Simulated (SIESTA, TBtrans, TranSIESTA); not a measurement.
# Green-function transport: W chain with one bond drawn out by 0.9 Å, part 4 of 5

Aim: the current through W chain with one bond drawn out by 0.9 Å as the bias grows, with the potential solved under bias. The current runs along the third cell vector; the first and last atoms are layers of the leads.

SIESTA 5.4.2, TranSIESTA 5.4.2 and TBtrans 5.4.2; PBE, numerical atomic orbitals (DZP), PseudoDojo norm-conserving files converted to PSML; Green functions with half-infinite leads (the session's first sound run).

So far, transmission at the Fermi level: step 4 (T(E) at 0 V) 2.02; step 6 (bias -0.3 V) 1.99; step 8 (bias -0.6 V) 1.93; step 11 (bias -0.9 V) 1.87.

**14. The electrode run with other settings**

This step: PBE0 asked for; the program keeps three quarters of PBE exchange and adds no exact exchange, numerical atomic orbitals (DZP), PseudoDojo norm-conserving files converted to PSML; periodic bulk run (SIESTA 5.4.2).

System of this step: principal layer of the lead. The cell holds 4 atoms: 4 W. Cell: a = 9.000 Å, b = 9.000 Å, c = 9.000 Å, α = 90.0°, β = 90.0°, γ = 90.0°. Vacuum lies along a and b. The structure's axis is c.

File ELEC.fdf:

```
SystemLabel ELEC
NumberOfAtoms 4
NumberOfSpecies 1
%block ChemicalSpeciesLabel
  1 74 W
%endblock ChemicalSpeciesLabel
LatticeConstant 1.0 Ang
%block LatticeVectors
  9.000000 0.000000 0.000000
  0.000000 9.000000 0.000000
  0.000000 0.000000 9.000000
%endblock LatticeVectors
AtomicCoordinatesFormat Ang
%block AtomicCoordinatesAndAtomicSpecies
  4.500000 4.500000 1.125000 1
  4.500000 4.500000 3.375000 1
  4.500000 4.500000 5.625000 1
  4.500000 4.500000 7.875000 1
%endblock AtomicCoordinatesAndAtomicSpecies
XC.Functional GGA
XC.Authors PBE0
PAO.BasisSize DZP
PAO.EnergyShift 0.01 Ry
PAO.SplitNorm 0.15
Mesh.Cutoff 300 Ry
ElectronicTemperature 300 K
Spin non-polarized
MaxSCFIterations 50
SCF.MustConverge true
SCF.DM.Tolerance 0.0001
SCF.H.Tolerance 0.001 eV
SCF.Mixer.Method Pulay
SCF.Mixer.Weight 0.1
SCF.Mixer.History 10
WriteMullikenPop 1
%block kgrid.MonkhorstPack
  1 0 0 0.0
  0 1 0 0.0
  0 0 34 0.0
%endblock kgrid.MonkhorstPack
Diag.ParallelOverK true
TS.HS.Save true
```

Started as:

```bash
OMP_NUM_THREADS=1 mpirun -n 2 siesta ELEC.fdf > main.v0.lead.out
```

Log:

```text
[set-up: chosen lines alone; mixer, timer, moment and ruler lines and repeats of a warning are left out throughout]
                           *  WELCOME TO SIESTA  *
reinit: Reading from file ELEC.fdf
reinit: System Label: ELEC
Semicore shell(s) with  8 electrons included in the valence for W
%block PAO.Basis                 # Define Basis set
# WARNING: This information might be incomplete!
W                     5                    # Species label, number of l-shells
 n=5   0   1                         # n, l, Nzeta
   2.777
   1.000
 n=6   0   2                         # n, l, Nzeta
   6.681      4.937
   1.000      1.000
 n=5   1   1                         # n, l, Nzeta
   3.293
   1.000
 n=6   1   1                         # n, l, Nzeta
   6.681
   1.000
 n=5   2   2                         # n, l, Nzeta
   5.647      3.913
   1.000      1.000
%endblock PAO.Basis
siesta: System type = chain
initatomlists: Number of atoms, orbitals, and projectors:      4    76   128
redata: Spin configuration                          = none
redata: Mesh Cutoff                                 =   300.0000 Ry
redata: Max. number of SCF Iter                     =       50
Total number of electrons:    56.000000
siesta: k-grid: Number of k-points = 18
Attempting to read DM from file... Failed...
InitMesh: MESH = 96 x 96 x 96 = 884736
InitMesh: Mesh cutoff (required, used) =   300.000   314.456 Ry
[...]
iscf     Eharris(eV)        E_KS(eV)     FreeEng(eV)     dDmax    Ef(eV) dHmax(eV)
   scf:    1    -7765.084453    -7797.830290    -7797.854507  1.130664  0.795611 13.915672
   scf:    2    -7807.201001    -7802.740985    -7802.761691  0.275488  0.238406 10.464904
   scf:    3    -7811.687895    -7808.508215    -7808.524004  0.683176 -1.506763  1.498303
   scf:    4    -7807.998897    -7808.413173    -7808.431280  0.218295 -2.227076  2.022467
   scf:    5    -7808.779480    -7808.616650    -7808.633464  0.082589 -1.957139  0.892320
   scf:    6    -7808.695384    -7808.671202    -7808.687705  0.059951 -1.755320  0.073985
   scf:    7    -7808.666555    -7808.669292    -7808.687060  0.007422 -1.772376  0.153751
   scf:    8    -7808.671254    -7808.671247    -7808.688434  0.019300 -1.716549  0.074190
   scf:    9    -7808.671378    -7808.671317    -7808.688566  0.001212 -1.720154  0.057523
   scf:   10    -7808.670999    -7808.671209    -7808.688781  0.003129 -1.730284  0.002234
mix: Pulay -- inversion failed, > SVD [rank/size] 6 / 9
   scf:   11    -7808.671202    -7808.671205    -7808.688781  0.000058 -1.730456  0.001363
   scf:   12    -7808.671201    -7808.671203    -7808.688781  0.000012 -1.730459  0.001170
   scf:   13    -7808.671208    -7808.671205    -7808.688781  0.000020 -1.730384  0.001565
   scf:   14    -7808.671201    -7808.671203    -7808.688781  0.000042 -1.730505  0.000977
SCF Convergence by DM+H criterion
max |DM_out - DM_in|         :     0.0000424528
max |H_out - H_in|      (eV) :     0.0009768399
SCF cycle converged after 14 iterations
[...]
siesta: E_KS(eV) =            -7808.6712
[...]
Max    0.000000    constrained
[...]
siesta: Final energy (eV):
siesta:  Band Struct. =   -1591.747457
siesta:       Kinetic =    2183.123688
siesta:       Hartree =    5707.399108
siesta:         Edftu =       0.000000
siesta:       Eso     =       0.000000
siesta:    Ext. field =       0.000000
siesta:         Exch. =   -1248.169311
siesta:         Corr. =    -115.112025
siesta:     Bulk bias =       0.000000
siesta:   Exch.-corr. =   -1363.281336
siesta:  Ion-electron =  -14258.909750
siesta:       Ion-ion =     -77.002913
siesta:       Ekinion =       0.000000
siesta: D3 dispersion =       0.000000
siesta:         Total =   -7808.671203
siesta:         Fermi =      -1.730505
[...]
WARNING: BASIS_ENTHALPY and BASIS_HARRIS_ENTHALPY files are deprecated. They will be removed in future releases.
[...]
Mulliken Atomic Populations:
Atom #   charge [q] valence [e]  Species
     1    -0.000000   14.000000  W
     2    -0.000000   14.000000  W
     3     0.000000   14.000000  W
     4     0.000000   14.000000  W
--------------------
 Total    -0.000000
[...]
Job completed
Job completed
```

Elapsed: 12 s, on 2 MPI ranks of Intel Xeon Platinum 8559C (Emerald Rapids), shared host; peak memory 0.46 GiB.

The run finished. A setting was moved off its sound value on purpose, so it serves as a test and not as the result.

The fault put into the input: a hybrid functional that the program lacks (xc = "PBE0").

The program accepts the name PBE0 as a GGA: it keeps three quarters of PBE's exchange and adds no exact exchange, so the exchange is simply too weak. A semilocal functional has to be chosen.

**15. Self-consistent junction, 0 V, case PBE0 asked for**

This step: PBE0 asked for; the program keeps three quarters of PBE exchange and adds no exact exchange, numerical atomic orbitals (DZP), PseudoDojo norm-conserving files converted to PSML; open system by non-equilibrium Green functions (TranSIESTA 5.4.2).

System of this step: W chain with one bond drawn out by 0.9 Å. The cell holds 12 atoms: 12 W. Its edges and angles: a = 9.000 Å, b = 9.000 Å, c = 27.900 Å, α = 90.0°, β = 90.0°, γ = 90.0°. Regions: left electrode layer, 4 atoms (4 W); scattering region, 4 atoms (4 W); right electrode layer, 4 atoms (4 W). Vacuum lies along a and b. The structure's axis is c.

Changed here: PBE0 asked for. The pseudopotentials stay those of the first functional, a mismatch that the program tolerates. The electrode was run again at this level first.

File DEV.fdf:

```
SystemLabel DEV
NumberOfAtoms 12
NumberOfSpecies 1
%block ChemicalSpeciesLabel
  1 74 W
%endblock ChemicalSpeciesLabel
LatticeConstant 1.0 Ang
%block LatticeVectors
  9.000000 0.000000 0.000000
  0.000000 9.000000 0.000000
  0.000000 0.000000 27.900000
%endblock LatticeVectors
AtomicCoordinatesFormat Ang
%block AtomicCoordinatesAndAtomicSpecies
  4.500000 4.500000 1.125000 1
  4.500000 4.500000 3.375000 1
  4.500000 4.500000 5.625000 1
  4.500000 4.500000 7.875000 1
  4.500000 4.500000 10.125000 1
  4.500000 4.500000 12.375000 1
  4.500000 4.500000 15.525000 1
  4.500000 4.500000 17.775000 1
  4.500000 4.500000 20.025000 1
  4.500000 4.500000 22.275000 1
  4.500000 4.500000 24.525000 1
  4.500000 4.500000 26.775000 1
%endblock AtomicCoordinatesAndAtomicSpecies
XC.Functional GGA
XC.Authors PBE0
PAO.BasisSize DZP
PAO.EnergyShift 0.01 Ry
PAO.SplitNorm 0.15
Mesh.Cutoff 300 Ry
ElectronicTemperature 300 K
Spin non-polarized
MaxSCFIterations 50
SCF.MustConverge true
SCF.DM.Tolerance 0.002
SCF.H.Tolerance 0.03 eV
TS.SCF.DM.Tolerance 0.0001
TS.SCF.H.Tolerance 2.205e-04 Ry
SCF.Mixer.Method Pulay
SCF.Mixer.Weight 0.1
SCF.Mixer.History 10
WriteMullikenPop 1
%block kgrid.MonkhorstPack
  1 0 0 0.0
  0 1 0 0.0
  0 0 6 0.0
%endblock kgrid.MonkhorstPack
%block TS.Elecs
  Left
  Right
%endblock TS.Elecs
%block TS.Elec.Left
  HS ELEC.TSHS
  chemical-potential Left
  semi-inf-direction -A3
  electrode-position 1
  bulk true
  Eta 0.0001 eV
  Out-of-core true
  tbt.Out-of-core false
%endblock TS.Elec.Left
%block TS.Elec.Right
  HS ELEC.TSHS
  chemical-potential Right
  semi-inf-direction +A3
  electrode-position end -1
  bulk true
  Eta 0.0001 eV
  Out-of-core true
  tbt.Out-of-core false
%endblock TS.Elec.Right
%block TS.ChemPots
  Left
  Right
%endblock TS.ChemPots
%block TS.ChemPot.Left
  mu V/2
  contour.eq
    begin
      C-Left
      T-Left
    end
%endblock TS.ChemPot.Left
%block TS.Contour.C-Left
  part circle
  from -100.0 eV + V/2 to -10 kT + V/2
  points 40
  method g-legendre
%endblock TS.Contour.C-Left
%block TS.Contour.T-Left
  part tail
  from prev to inf
  points 10
  method g-fermi
%endblock TS.Contour.T-Left
%block TS.ChemPot.Right
  mu -V/2
  contour.eq
    begin
      C-Right
      T-Right
    end
%endblock TS.ChemPot.Right
%block TS.Contour.C-Right
  part circle
  from -100.0 eV - V/2 to -10 kT - V/2
  points 40
  method g-legendre
%endblock TS.Contour.C-Right
%block TS.Contour.T-Right
  part tail
  from prev to inf
  points 10
  method g-fermi
%endblock TS.Contour.T-Right
TS.Elecs.Neglect.Principal true
TS.Contours.Eq.Pole 2.5 eV
%block TS.Contours.nEq
  neq
%endblock TS.Contours.nEq
%block TS.Contour.nEq.neq
  part line
  from -|V|/2 - 5 kT to |V|/2 + 5 kT
  delta 0.02 eV
  method mid-rule
%endblock TS.Contour.nEq.neq
SaveElectrostaticPotential true
DM.UseSaveDM true
SolutionMethod transiesta
TS.Voltage 0 eV
TS.SCF.dQ.Converge false
TS.Contours.nEq.Eta 0.005 eV
```

Started as:

```bash
OMP_NUM_THREADS=1 mpirun -n 2 siesta DEV.fdf > main.v0.scf0.out
```

Log:

```text
[set-up: chosen lines alone; mixer, timer, moment and ruler lines and repeats of a warning are left out throughout]
                           *  WELCOME TO SIESTA  *
reinit: Reading from file DEV.fdf
reinit: System Label: DEV
Semicore shell(s) with  8 electrons included in the valence for W
# WARNING: This information might be incomplete!
siesta: System type = chain
initatomlists: Number of atoms, orbitals, and projectors:     12   228   384
redata: Spin configuration                          = none
redata: Mesh Cutoff                                 =   300.0000 Ry
redata: Max. number of SCF Iter                     =       50
Total number of electrons:   168.000000
siesta: k-grid: Number of k-points = 4
ts: Voltage                                         =    0.0000 Volts
ts: Electronic temperature                          =  300.000000 K
ts: Solution method                                 =    BTD
ts:           >> Electrodes <<
ts: >> Left
ts:   Semi-infinite direction for electrode         = negative wrt. E3
ts:   Chemical shift                                =    0.000000 eV
ts:   Electronic temperature                        =  300.000000 K
ts:   Bulk H, S in electrode region                 =    T
ts: >> Right
ts:   Semi-infinite direction for electrode         = positive wrt. E3
ts:   Chemical shift                                =    0.000000 eV
ts:   Electronic temperature                        =  300.000000 K
ts:   Bulk H, S in electrode region                 =    T
ts:            >> Residual contour <<
ts:    Number of poles                              =   16
ts:          >> Equilibrium contour <<
 Left principal cell is perfect!
 Right principal cell is perfect!
Attempting to read DM, EDM from TSDE file... Failed...
Attempting to read DM from file... Failed...
transiesta: Initialization run using siesta
InitMesh: MESH = 96 x 96 x 300 = 2764800
InitMesh: Mesh cutoff (required, used) =   300.000   314.456 Ry
[...]
iscf     Eharris(eV)        E_KS(eV)     FreeEng(eV)     dDmax    Ef(eV) dHmax(eV)
   scf:    1   -23249.163101   -23375.814087   -23375.854477  1.356374  0.840098 35.428850
   scf:    2   -22128.253505   -23017.167068   -23017.269788  2.234662 -0.261614 98.473542
   scf:    3   -22515.939545   -23254.264471   -23254.326514  2.473013  0.485826 74.524106
   scf:    4   -23339.133437   -23300.022896   -23300.143428  0.324411  0.272028 67.335787
   scf:    5   -23441.163039   -23394.752231   -23394.790666  0.759105 -1.181336 33.325532
   scf:    6   -23423.840864   -23411.483481   -23411.544167  0.152396 -1.600490 22.050699
   scf:    7   -23425.145695   -23418.995823   -23419.061618  0.110556 -1.668540 15.239046
   scf:    8   -23427.633988   -23425.717501   -23425.793941  0.241916 -1.836905  2.171514
   scf:    9   -23426.097984   -23425.951738   -23426.029373  0.043086 -1.875336  0.723880
   scf:   10   -23420.542299   -23424.299604   -23424.377427  0.201646 -2.002389  7.534627
   scf:   11   -23424.888618   -23425.960089   -23426.038546  0.195129 -1.927121  1.992302
   scf:   12   -23425.846849   -23426.038778   -23426.116033  0.072305 -1.926913  0.842122
   scf:   13   -23426.080094   -23426.073288   -23426.150845  0.018954 -1.932001  0.572639
   scf:   14   -23425.999158   -23426.042984   -23426.120557  0.013437 -1.933340  1.146648
   scf:   15   -23426.073094   -23426.083595   -23426.161357  0.028895 -1.927235  0.163471
   scf:   16   -23426.075770   -23426.082199   -23426.160139  0.005447 -1.927108  0.255205
   scf:   17   -23426.084757   -23426.084187   -23426.162216  0.005678 -1.924453  0.042781
   scf:   18   -23426.084217   -23426.084238   -23426.162289  0.001294 -1.924357  0.004897
SCF Convergence by DM+H criterion
max |DM_out - DM_in|         :     0.0012939227
max |H_out - H_in|      (eV) :     0.0048971424
SCF cycle converged after 18 iterations
[...]
*  WELCOME TO TRANSIESTA  *
[...]
transiesta: Charge distribution, target =    168.00000
Total charge                  [Q]  :    168.00000
Device                        [D]  :     54.59103
Left                          [E1] :    54.56935
Left                 / device [C1] :     1.40496
Right                         [E2] :    54.56910
Right                / device [C2] :     1.40496
Other                         [O]  :      1.46061
Excess charge                [dQ]  : -3.12639E-13
ts-q:         D        E1        C1        E2        C2         dQ
ts-q:    54.916    54.569     1.418    54.569     1.418  0.350E+00
[...]
iscf     Eharris(eV)        E_KS(eV)     FreeEng(eV)     dDmax    Ef(eV) dHmax(eV)
ts-scf:    1   -30449.960086   -30449.353047   -30449.353047  0.059013 -1.924357  2.267441
ts-q:    52.311    54.569     1.279    54.569     1.289 -0.252E+01
ts-scf:    2   -30364.990464   -30423.120749   -30423.120749  0.413865 -1.924357 20.230336
ts-q:    54.729    54.569     1.395    54.569     1.396  0.119E+00
ts-scf:    3   -30458.163261   -30447.446737   -30447.446737  0.401073 -1.924357  1.353168
ts-q:    54.644    54.569     1.401    54.569     1.399  0.437E-01
ts-scf:    4   -30448.240241   -30447.871155   -30447.871155  0.035652 -1.924357  0.273852
ts-q:    54.632    54.569     1.400    54.569     1.400  0.309E-01
ts-scf:    5   -30447.923831   -30447.899476   -30447.899476  0.004816 -1.924357  0.111299
ts-q:    54.587    54.569     1.397    54.569     1.397 -0.208E-01
ts-scf:    6   -30448.011635   -30447.965013   -30447.965013  0.012009 -1.924357  0.228097
ts-q:    54.597    54.569     1.398    54.569     1.398 -0.833E-02
ts-scf:    7   -30448.427684   -30448.194870   -30448.194870  0.002111 -1.924357  0.139058
ts-q:    54.603    54.569     1.398    54.569     1.398 -0.211E-02
ts-scf:    8   -30448.329289   -30448.261336   -30448.261336  0.001556 -1.924357  0.085432
ts-q:    54.631    54.569     1.399    54.569     1.399  0.293E-01
ts-scf:    9   -30448.499549   -30448.378222   -30448.378222  0.004190 -1.924357  0.134224
ts-q:    54.622    54.569     1.399    54.569     1.399  0.188E-01
ts-scf:   10   -30448.280644   -30448.330645   -30448.330645  0.001560 -1.924357  0.055223
ts-q:    54.604    54.569     1.398    54.569     1.398 -0.711E-03
ts-scf:   11   -30448.136337   -30448.236256   -30448.236256  0.002490 -1.924357  0.082600
ts-q:    54.615    54.569     1.398    54.569     1.399  0.107E-01
ts-scf:   12   -30448.346228   -30448.290042   -30448.290042  0.001405 -1.924357  0.001177
ts-q:    54.614    54.569     1.398    54.569     1.399  0.105E-01
ts-scf:   13   -30448.288578   -30448.289328   -30448.289328  0.000065 -1.924357  0.001820
SCF Convergence by DM+H criterion
max |DM_out - DM_in|         :     0.0000651012
max |H_out - H_in|      (eV) :     0.0018196127
     Q(TS) - Q(dev)          :     0.0105339528
SCF cycle converged after 13 iterations
[...]
siesta: E_KS(eV) =           -23425.9729
[...]
Max    3.583974    constrained
[...]
Max    3.583974    constrained
[...]
transiesta: Charge distribution, target =    168.00000
Total charge                  [Q]  :    168.01053
Device                        [D]  :     54.61449
Left                          [E1] :    54.56935
Left                 / device [C1] :     1.39845
Right                         [E2] :    54.56910
Right                / device [C2] :     1.39854
Other                         [O]  :      1.46061
Excess charge                [dQ]  :  1.05340E-02
[...]
siesta: Final energy (eV):
siesta:  Band Struct. =   -4802.042318
siesta:       Kinetic =    6534.122081
siesta:       Hartree =   16843.392096
siesta:         Edftu =       0.000000
siesta:       Eso     =       0.000000
siesta:    Ext. field =       0.000000
siesta:         Exch. =   -3740.848961
siesta:         Corr. =    -344.555321
siesta:     Bulk bias =       0.000000
siesta:   Exch.-corr. =   -4085.404282
siesta:  Ion-electron =  -42236.396696
siesta:       Ion-ion =    -481.686079
siesta:       Ekinion =       0.000000
siesta: D3 dispersion =       0.000000
siesta:         Total =  -23425.972879
ts:         E-dN  =       0.000000
ts:     Band Stru =   -1609.181067
ts:       Kinetic =    2182.483169
ts:      Ion-elec =  -44907.074232
ts:         Total =  -30448.289328
siesta:         Fermi =      -1.924357
siesta: Atomic forces (eV/Ang):
siesta:      1    0.000000   -0.000000   -1.008032
siesta:      2   -0.000000    0.000000    0.845056
siesta:      3    0.000000   -0.000000   -0.417010
siesta:      4   -0.000000    0.000000   -0.625978
siesta:      5    0.000000    0.000000    3.583974
siesta:      6    0.000000    0.000000    2.242727
siesta:      7   -0.000000    0.000000   -2.242964
siesta:      8   -0.000000    0.000000   -3.583713
siesta:      9    0.000000   -0.000000    0.626176
siesta:     10   -0.000000    0.000000    0.417538
siesta:     11   -0.000000    0.000000   -0.845288
siesta:     12   -0.000000   -0.000000    1.007513
siesta: ----------------------------------------
siesta:    Tot   -0.000000    0.000000   -0.000000
[...]
WARNING: BASIS_ENTHALPY and BASIS_HARRIS_ENTHALPY files are deprecated. They will be removed in future releases.
[...]
Mulliken Atomic Populations:
Atom #   charge [q] valence [e]  Species
     1    -0.000842   14.000842  W
     2    -0.001250   14.001250  W
     3    -0.002600   14.002600  W
     4     0.005819   13.994181  W
     5    -0.108729   14.108729  W
     6     0.102289   13.897711  W
     7     0.102258   13.897742  W
     8    -0.108808   14.108808  W
     9     0.005864   13.994136  W
    10    -0.002620   14.002620  W
    11    -0.001137   14.001137  W
    12    -0.000778   14.000778  W
--------------------
 Total    -0.010534
[...]
dhscf: Vacuum level (max, mean) =    0.059695    0.008864 eV
[...]
Job completed
Job completed
```

Run time: 66 s. Hardware: 2 MPI ranks; peak memory 0.77 GiB.

The run finished; it serves as a test, and its numbers are not taken as the result.

The two runs compared:

| quantity | this run | sound run | difference |
| --- | --- | --- | --- |
| excess charge of the open region (e) | 0.0105 | 0.00616 | 0.00434 |

[end of part 4 of 5]

[Logs are printed without paths, hosts, clocks, repeated set-up lines and the standing remarks that a program may print on its own settings, such as how far it seeks lower states.]

[Hosts, paths, dates, database ids (printed as entryN), source tags and the programs' standing remarks are cut or masked in the printed files.]

[The hand estimate by Mott's formula is printed only where it lies within 25 % of the full integral.]
